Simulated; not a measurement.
# Tl2S (model cell, started as antifluorite): following an unstable mode, part 3 of 3

Aim: this structure of Tl2S (model cell, started as antifluorite) is to be tested for unstable modes, and one is followed downhill.

DFT LDA, scalar-relativistic, plane waves, PAW.

So far. Step 4 (The mode frozen in, largest atomic shift 0.45 Å): The run ends at a pressure of 0.35 GPa, with forces up to 0.42 eV/Å. Step 5 (Energy along the mode, all amplitudes (two of the runs …): The lowest of the steps tried is at 0.45 Å, 9.65 meV/atom below the parent; the bottom of the well need not coincide with a step. The relaxed cell has a, b, c = 3.866, 6.940, 6.303 Å (conventional setting).

The structure was built from a prototype and need not be the compound's stable phase.

## (7) Modes of the new phase, k-mesh 6×6×6

A relaxed structure may still be a saddle point, so its zone-centre modes are computed. No field response is asked, since the mesh shows no gap.

File input.yaml:

```yaml
crystal:
  lattice:
    - [0.0, -4.4571734568, -4.4571734568]
    - [0.0, 2.733883348, -2.733883348]
    - [6.940047888, 0.0, 0.0]
  atoms:
    - { symbol: S, position: [0.6523557529, 0.5, 0.5] }
    - { symbol: S, position: [-0.1523557529, 1.0, 0.0] }
    - { symbol: Tl, position: [0.0243422456, 0.5, 0.7429436351] }
    - { symbol: Tl, position: [0.4756577544, 0.0, 0.2429436351] }
    - { symbol: Tl, position: [0.0243422456, 0.5, 0.2570563649] }
    - { symbol: Tl, position: [0.4756577544, 0.0, 0.7570563649] }
kpoints:
  mp_grid: { grid: [6, 6, 6] }
hamiltonian:
  xc: lda
scf:
  occupations: { method: gaussian, width: 0.01 }
output:
  eigenvalues: true
phonons:
  method: dfpt
```

Started as:

```
> dft run input.yaml --threads 4 --pin off --max-ram 7168MiB --backend cpu --events-out ev --progress --plain --runs-dir out
```

Numbers of over 12 decimals in the logs are rounded to 6 here.

The log of the run:

```text
[...]
Crystal: 6 atoms, lattice volume = 169.134 Å³
Basis set: ecut = 420 eV, 3319 PW (Γ), exchange–correlation on 96×60×96 points (8 copies of the dense FFT grid, shifted against one another)
Bands: 39, of which v1, the nominal top of the filled ones, is band 32 counted from 1 (31 counted from 0)
Symmetry: 8 space group operations
k-points: 112 of 216 (irreducible under 1 space group operation, time reversal used)
[...]
SCF iter   1: F=—  HF=-46326.879785 eV  |F-HF|=—  |Δ(HF+E_count)|=         —  Δρ=5.85e-3  dr2=8.02e-2  ethr=1.77e-3  ⟨swp⟩=6.5  Hψ=17073  notcnv=0
[...]
SCF iter  11: F=-46326.856949 eV  HF=-46326.856949 eV  |F-HF|=7.28e-12  |Δ(HF+E_count)|=  7.28e-12  Δρ=4.68e-8  dr2=4.63e-12  ethr=1.00e-12  ⟨swp⟩=9.6  Hψ=22044  notcnv=0
SCF 1 converged in 11 iterations: F = -46326.856949 eV  dr2 = 4.63e-12
[...]
DFPT response loops at Γ: preconditioner auto → Kerker (q_TF=auto, 2.320 Å⁻¹) (partly filled bands, converged f_vac=0.018); β = 1.00, the filter's whole step (`scf.mixing.beta` (0.50) is not read by the response loops under this deck's `scf.mixing.preconditioner`; to damp them name `kerker` or `kerker_dos`, under which they read `scf.mixing.beta`, and type it under 1.00, their step now; both keys bind the ground state too); Broyden in place of MSR1
SCF converged after 11 iterations
Free energy (F): -46326.856949 eV
[...]
Internal energy: -46326.856840 eV  (E = F + TS)
E sigma→0 (E₀):  -46326.856894 eV
Entropy (-TS):   -0.000109 eV (-0.018 meV/atom)
Fermi energy:    7.782294 eV
[...]
--- Band table (eV; the first three rows and the last of 112) ---
  k-point 0: bands = [... 28 lower, 5.6573, 6.3754, 6.5417, 6.6554, 8.2420, 8.7726, 11.3301, 11.8038, ... 3 higher]
  k-point 1: bands = [... 28 lower, 5.7060, 6.1074, 6.3291, 7.0922, 8.2357, 9.2944, 11.3456, 11.6697, ... 3 higher]
  k-point 2: bands = [... 28 lower, 5.7318, 5.8393, 6.2004, 7.2321, 8.7590, 10.1683, 11.4133, 11.4372, ... 3 higher]
  k-point 111: bands = [... 28 lower, 6.1679, 6.1679, 6.1879, 6.1879, 8.3043, 8.3043, 10.4780, 10.4780, ... 3 higher]
--- Phonons (Γ-DFPT): 4 representative perturbations + reference, on 112 of 216 k-points (Σ response iterations 12) ---
  k mesh reduced under 1 symmetry operation, with k and −k counted as one. Each operation leaves every solved perturbation unchanged. A smaller set is not used because it would not reduce the number of displacements times k-points to solve
  ASR residual: 7.928e-5 → 0.000e0 eV/Å²; symmetrization residual: 1.592e-5 eV/Å²
  ASR residual per site (eV/Å²): 2.94e-5 2.94e-5 7.93e-5 7.93e-5 7.93e-5 7.93e-5
  Γ frequencies (cm⁻¹): 0.00 0.00 0.00 33.18 35.86 37.81 41.24 45.88 50.73 62.52 82.15 87.21 145.00 152.29 160.02 166.34 174.52 222.85
  non-analytic LO–TO correction: not included (Born effective charges unavailable; polar crystals: no LO–TO splitting at Γ)
```

Wall time 2.6 min (4 threads of AMD EPYC 7R43, shared host); peak memory 2.3 GiB; 8.8 min of CPU time.

Numbers from this step:

| Property | Result |
| --- | --- |
| sum-rule residual before enforcement | 7.93e-5 eV/Å² |
| point group | mmm |
| highest optical mode at the zone centre (no LO-TO term) | 222.8 cm⁻¹ |
| lowest optical zone-centre mode | 33.18 cm⁻¹ |

Without the LO-TO term. Patterns of degenerate modes are one choice out of their space. Modes at Γ, with each element's share of the kinetic energy:

| mode | frequency (cm⁻¹) | symmetry | S % | Tl % |
| --- | --- | --- | --- | --- |
| 1 | 0.0 | acoustic | 7 | 93 |
| 2 | 0.0 | acoustic | 7 | 93 |
| 3 | 0.0 | acoustic | 7 | 93 |
| 4 | 33.2 | B3g | 1 | 99 |
| 5 | 35.9 | B2u | 1 | 99 |
| 6 | 37.8 | Au | 0 | 100 |
| 7 | 41.2 | B2g | 5 | 95 |
| 8 | 45.9 | Ag | 12 | 88 |
| 9 | 50.7 | B1g | 0 | 100 |
| 10 | 62.5 | B3g | 3 | 97 |
| 11 | 82.2 | Ag | 0 | 100 |
| 12 | 87.2 | B1u | 0 | 100 |
| 13 | 145.0 | B2u | 92 | 8 |
| 14 | 152.3 | B3u | 93 | 7 |
| 15 | 160.0 | B2g | 95 | 5 |
| 16 | 166.3 | Ag | 88 | 12 |
| 17 | 174.5 | B1u | 93 | 7 |
| 18 | 222.8 | B3g | 95 | 5 |

Displacements in mode 4 (33.2 cm⁻¹), the largest set to 1:
```
S1  -0.45  0.00  0.00
S2   0.45  0.00  0.00
Tl3  1.00  0.13  0.13
Tl4 -1.00  0.13  0.13
Tl5  1.00 -0.13 -0.13
Tl6 -1.00 -0.13 -0.13
```

Displacements in mode 16 (166.3 cm⁻¹), the largest set to 1:
```
S1   0.00  1.00  1.00
S2   0.00 -1.00 -1.00
Tl3  0.15  0.00  0.00
Tl4  0.15  0.00  0.00
Tl5 -0.15  0.00  0.00
Tl6 -0.15  0.00  0.00
```

Before it was imposed, the acoustic sum rule was missed by 7.9e-5 eV/Å². Small misses are needed for a sound result but don't prove that mesh and cutoff are converged. The lowest optical mode is real, 33.2 cm⁻¹.

## (8) Outcome

| Property | Result |
| --- | --- |
| unstable mode of the parent | q = (0, -0.5, -0.5), 64i cm⁻¹ |
| depth at the lowest point sampled | 9.65 meV/atom |
| largest atomic shift at that point | 0.45 Å |
| space group reached (within 0.01 Å) | Pmmn |
| energy gained over the parent (first relaxation, on the mesh of the frozen mode) | 93.8 meV/atom |
| volume per atom, phase reached | 28.2 Å³ |
| lowest optical zone-centre mode, phase reached | 33.2 cm⁻¹ |
| highest optical mode at the zone centre (no LO-TO term), phase reached | 223 cm⁻¹ |

In words: Along this mode the structure falls into Pmmn, 93.8 meV/atom below the parent. At the parent's cell the well is 9.647 meV/atom deep on the steps tried, with its lowest point at a shift of 0.45 Å. Relaxing atoms and cell changes the gain by +84.15 meV/atom against the lowest step (energies at zero smearing). Most of the total comes from this relaxation. The new phase has no imaginary mode at the zone centre of its cell; other wavevectors were not checked. Of the 3 patterns followed to their end from this parent, this one reaches the lowest energy. Each path keeps the symmetry of its pattern, so a lower phase may lie along a pattern not tried. With no gap, or one that is small against the smearing, the frequencies hang on the k mesh and the smearing, most of all near Kohn anomalies. The program warns that the interpolation holds no quadrupole term, so branches close to Γ can be off in this crystal. In at least one run the field response is not settled by the k meshes in reach, so its dielectric tensor, Born charges and longitudinal modes are rough. The program warns that the k mesh may not settle the response. Spin-orbit coupling is left out, which can matter for the heavy elements here. The starting cell was built on a prototype and not taken from a measurement, so the phase need not exist.

[Logs are printed without paths, hosts, clocks, repeated set-up lines and the standing remarks that a program may print on its own settings, such as how far it seeks lower states.]

[Hosts, paths, dates, database ids (printed as entryN), source tags and the programs' standing remarks are cut or masked in the printed files.]
